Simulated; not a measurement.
# Simulated STM of Zr2NO2 MXene, 2 layers, AB, part 3 of 3

Aim: Tersoff-Hamann images and vacuum spectra of Zr2NO2 MXene, 2 layers, AB.

Plane-wave DFT, r2SCAN-D4, built-in PAW (the session's first sound run).

So far. Step 2 (Relaxing the slab): The lattice constant a goes from 3.217 to 3.247 Å.

**3. Images and spectra (continued)**

Level of this step: plane-wave DFT, r2SCAN-D4, built-in PAW; Tersoff-Hamann images.

Band density in the ca plane at fractional y = 0.667, with atoms of O and Zr and N within 0.2 Å of it.

Ten steps, logarithmic in the rise over the least value, from '0' (0.00 Å⁻³) to '9' (0.12 Å⁻³), each cell a mean:
```
00000000000000012356754455544321211113443467
00000000000000012356753455444321211113443467
00000000000000012345555555566543210012234555
00000000000000135654355666777654310000134554
00000000000001258997345678877775321000134554
00000000000001258998345678877775321000135555
00000000000000135665345667777764310000135554
00000000000000112334555555666543210011234555
```
Columns run along c (16.0 Å, from fractional 0.07 to 0.62 of the cell), rows up along a (3.2 Å). Atoms in or near the plane, at fractional coordinates: O at (0.29, 0.33), Zr at (0.41, 0.33).

Band density in the ca plane at fractional y = 0.667, with atoms of O and Zr and N within 0.2 Å of it.

Ten steps, logarithmic in the rise over the least value, from '0' (0.00 Å⁻³) to '9' (0.12 Å⁻³), each cell a mean:
```
00000000000000012356754455544321211113443467
00000000000000012356753455444321211113443467
00000000000000012345555555566543210012234555
00000000000000135654355666777654310000134554
00000000000001258997345678877775321000134554
00000000000001258998345678877775321000135555
00000000000000135665345667777764310000135554
00000000000000112334555555666543210011234555
```
Columns run along c (16.0 Å, from fractional 0.07 to 0.62 of the cell), rows up along a (3.2 Å). Atoms in or near the plane, at fractional coordinates: O at (0.29, 0.33), Zr at (0.41, 0.33).

Band density in the ca plane at fractional y = 0.667, with atoms of O and Zr and N within 0.2 Å of it.

Ten steps, logarithmic in the rise over the least value, from '0' (0.00 Å⁻³) to '9' (0.12 Å⁻³), each cell a mean:
```
00000000000000012356754455544321211113443467
00000000000000012356753455444321211113443467
00000000000000012345555555566543210012234555
00000000000000135654355666777654310000134554
00000000000001258997345678877775321000134554
00000000000001258998345678877775321000135555
00000000000000135665345667777764310000135554
00000000000000112334555555666543210011234555
```
Columns run along c (16.0 Å, from fractional 0.07 to 0.62 of the cell), rows up along a (3.2 Å). Atoms in or near the plane, at fractional coordinates: O at (0.29, 0.33), Zr at (0.41, 0.33).

By hand: a state at energy E under a flat barrier decays with κ = 0.512 √(barrier in eV) Å⁻¹. For the window at +1.2 V the mean barrier is 4.59 − (+0.60) = 3.99 eV, so κ = 1.02 Å⁻¹ for states at the zone centre; the fit gives 1.13 Å⁻¹. It is larger, as for states with momentum along the surface, which decay faster.

Over the biases and setpoints the corrugation runs from 0.017 to 0.34 Å.

**4. The same run with other settings**

A run with a changed input: it repeats the earlier run that gave the images with kpoints.mp_grid.grid from [24, 24, 1] to [6, 6, 1]; its output block differs too.

The input, input.yaml:

```yaml
crystal:
  lattice:
    - [3.2474651087, 0.0, 0.0]
    - [-1.6237325543, 2.812387282, 0.0]
    - [0.0, 0.0, 29.4217773691]
  atoms:
    - { symbol: O, position: [0.3333333333, 0.6666666667, 0.2889016491] }
    - { symbol: Zr, position: [0.6666666667, 0.3333333333, 0.3215956953] }
    - { symbol: "N", position: [0.0, 0.0, 0.3675315048] }
    - { symbol: Zr, position: [0.3333333333, 0.6666666667, 0.4134710656] }
    - { symbol: O, position: [0.6666666667, 0.3333333333, 0.4461251338] }
    - { symbol: O, position: [0.6666666667, 0.3333333333, 0.5538748662] }
    - { symbol: Zr, position: [0.0, 0.0, 0.5865289344] }
    - { symbol: "N", position: [0.3333333333, 0.6666666667, 0.6324684952] }
    - { symbol: Zr, position: [0.6666666667, 0.3333333333, 0.6784043047] }
    - { symbol: O, position: [0.0, 0.0, 0.7110983509] }
kpoints:
  mp_grid: { grid: [6, 6, 1] }
hamiltonian:
  xc: r2scan
  dispersion: d4
scf:
  occupations: { method: fermi_dirac, width: 0.05 }
  convergence: { dr2_threshold: 1.0e-09 }
  n_extra_bands: 18
efield:
  axis: 3
  dipole_correction: true
  ramp_position: 0.97
  ramp_width: 0.06
output:
  band_densities: [{ e_range: [-2.0, 0] }, { e_range: [0, 2.0] }]
  write_potential: true
  write_density: true
  volumetric_format: npy
```

Command:

```console
dft run input.yaml --threads 4 --pin off --max-ram 12288MiB --backend cpu --events-out ev --progress --plain --runs-dir out
```

Numbers of over 12 decimals in the logs are rounded to 6 here.

The log of the run:

```text
[...]
Crystal: 10 atoms, lattice volume = 268.713 Å³
Basis set: ecut = 500 eV, 6761 PW (Γ), exchange–correlation on 96×96×864 points (64 copies of the dense FFT grid, shifted against one another)
Bands: 59, of which v1, the nominal top of the filled ones, is band 41 counted from 1 (40 counted from 0)
Symmetry: 6 space group operations
k-points: 7 of 36 (time reversal used)
[...]
SCF iter   1: F=—  HF=-19841.550681 eV  |F-HF|=—  |Δ(HF+E_count)|=         —  Δρ=9.66e-3  dr2=3.30e-1  dr2_τ=5.74e-1  ethr=1.77e-3  p=0.000 e·Å  D=4.03e-14 V/Å  ΔV_dip=-0.00 eV  dr2_dipole=3.51e-6  V_vac-E_F(+/−)=4.60/4.60 eV  ⟨swp⟩=8.1  Hψ=1844  notcnv=0  defer=42
[...]
SCF iter  17: F=-19841.769539 eV  HF=-19841.769539 eV  |F-HF|=6.18e-11  |Δ(HF+E_count)|=  7.28e-11  Δρ=5.22e-8  dr2=8.92e-11  dr2_τ=5.98e-13  ethr=1.00e-12  p=0.000 e·Å  D=9.27e-8 V/Å  ΔV_dip=-0.00 eV  dr2_dipole=6.20e-13  V_vac-E_F(+/−)=4.51/4.51 eV  ⟨swp⟩=3.0  Hψ=878  notcnv=0
SCF 1 converged in 17 iterations: F = -19841.769539 eV  dr2 = 8.92e-11
[...]
SCF converged after 17 iterations
[...]
Free energy (F): -19841.769539 eV
[...]
Internal energy: -19841.686740 eV  (E = F + TS)
E sigma→0 (E₀):  -19841.728140 eV
Entropy (-TS):   -0.082799 eV (-8.280 meV/atom)
Fermi energy:    4.268979 eV
Dipole field:    D = -0.000001 V/Å  (p = -0.000001 e·Å, saw-weighted, corrected)
Work function:   Φ+ = 4.5088 eV   Φ− = 4.5088 eV
[...]
--- Band table (eV; the first three rows and the last of 7) ---
  k-point 0: bands = [... 37 lower, 0.7104, 0.7196, 0.7196, 4.7001, 4.7001, 4.7012, 4.7012, 5.0191, ... 14 higher]
  k-point 1: bands = [... 37 lower, 0.2625, 0.4813, 0.5907, 4.2394, 4.2605, 5.3646, 5.3841, 5.4199, ... 14 higher]
  k-point 2: bands = [... 37 lower, -0.0398, 0.0103, 0.0547, 3.7390, 3.7758, 6.0910, 6.1064, 6.4901, ... 14 higher]
  k-point 6: bands = [... 37 lower, -0.4046, -0.4046, -0.2612, 5.1141, 5.1141, 5.7367, 5.7367, 5.7378, ... 14 higher]
--- Band densities, each state counted as filled ---
  window                                       electrons  max residual (eV)  cut levels
  e_range: [-2, 0]                              1.666667             1.5e-6           0
  e_range: [0, 2]                               7.333333             3.0e-4           0
```

It took 20 s on 4 threads of Arm Neoverse V1, shared host; peak memory 1.1 GiB.

```tsv
quantity	this run	earlier run	difference
work function, upper face (eV)	4.509	4.594	-0.085
decay constant at -2 V (Å⁻¹)	1.258	1.360	-0.10
corrugation at -2 V, setpoint from 3 Å (Å)	0.1992	0.2074	-0.0081
decay constant at +2 V (Å⁻¹)	1.189	1.177	0.013
corrugation at +2 V, setpoint from 3 Å (Å)	0.3259	0.3371	-0.011
```

What moves beyond 0.01 in its unit (for the dipole 0.5 % and 5e-5 e·Å, for corrugations under 0.1 Å a tenth of their size): decay constant at -2 V (-0.102 Å⁻¹), work function, upper face (-0.0849 eV), decay constant at +2 V (+0.0126 Å⁻¹) and corrugation at +2 V, setpoint from 3 Å (-0.0112 Å).

The change shows in the results, which are not taken further.

**5. A changed input**

An input spoilt on purpose, to show how the run answers: it repeats the earlier run that gave the images with total_charge to 6, and scf.max_iter set to 75; its output block differs too.

Changes to input.yaml since step 4:

```diff
@@ -17,3 +17,3 @@
 kpoints:
-  mp_grid: { grid: [6, 6, 1] }
+  mp_grid: { grid: [24, 24, 1] }
 hamiltonian:
@@ -25,2 +25,3 @@
   n_extra_bands: 18
+  max_iter: 75
 efield:
@@ -35 +36,2 @@
   volumetric_format: npy
+total_charge: 6
```

The log of the run:

```text
Error: efield: with total_charge ≠ 0 without external_charges — the saw-weighted dipole of a charged cell depends on the ramp position (the isolated-slab reference a dipole correction restores does not exist for a charged slab), so the field energy is ill-defined under the jellium convention; neutralise the cell or drop the efield: block, which crystal.periodic lets a charged slab do
```

It took 0.02 s on 4 threads; peak memory 0.032 GiB.

The input was rejected at the start.

The program's message: “Error: efield: with total_charge ≠ 0 without external_charges — the saw-weighted dipole of a charged cell depends on the ramp position (the isolated-slab reference a dipole correction restores does no …”

The fault put into the input: a net charge in a cell with a dipole correction and no gate.

**6. What came out**

| Item | Value |
| --- | --- |
| work function | 4.59 eV |
| filled states, sample bias -1.2 V, setpoint the mean density at 3 Å | corrugation 0.21 Å, highest over O |
| filled states, sample bias -1.2 V, setpoint the mean density at 5 Å | corrugation 0.079 Å, highest over N |
| filled states, sample bias -2 V, setpoint the mean density at 3 Å | corrugation 0.21 Å, highest over O |
| filled states, sample bias -2 V, setpoint the mean density at 5 Å | corrugation 0.079 Å, highest over N |
| filled states, sample bias -2.8 V, setpoint the mean density at 3 Å | corrugation 0.21 Å, highest over O |
| filled states, sample bias -2.8 V, setpoint the mean density at 5 Å | corrugation 0.079 Å, highest over N |
| empty states, sample bias +1.2 V, setpoint the mean density at 3 Å | corrugation 0.19 Å, highest over O |
| empty states, sample bias +1.2 V, setpoint the mean density at 5 Å | corrugation 0.017 Å, highest over O |
| empty states, sample bias +2 V, setpoint the mean density at 3 Å | corrugation 0.34 Å, highest over Zr |
| empty states, sample bias +2 V, setpoint the mean density at 5 Å | corrugation 0.057 Å, highest over Zr |
| empty states, sample bias +2.8 V, setpoint the mean density at 3 Å | corrugation 0.32 Å, highest over Zr |
| empty states, sample bias +2.8 V, setpoint the mean density at 5 Å | corrugation 0.12 Å, highest over Zr |

The bright spots lie over O or, by bias and height, over N in the filled states and over O or, by bias and height, over Zr in the empty states, with corrugations from 0.017 to 0.34 Å. Between 3 and 5 Å the density falls as exp(−2κz) with κ from 1.10 to 1.36 Å⁻¹, so the current drops by a factor of 9.0 to 15 per ångström. The Tersoff-Hamann model takes an s-wave tip and leaves out forces between tip and sample. The first relaxation ran with spin and lost its moment, and the later runs have none; other magnetic states were not tried. Spin-orbit coupling is left out. The MXene's terminations sit over the metal atoms of its far layer; the site over carbon or nitrogen, which some compounds prefer, was not run.

[Logs are printed without paths, hosts, clocks, repeated set-up lines and the standing remarks that a program may print on its own settings, such as how far it seeks lower states.]

[Hosts, paths, dates, database ids (printed as entryN), source tags and the programs' standing remarks are cut or masked in the printed files.]
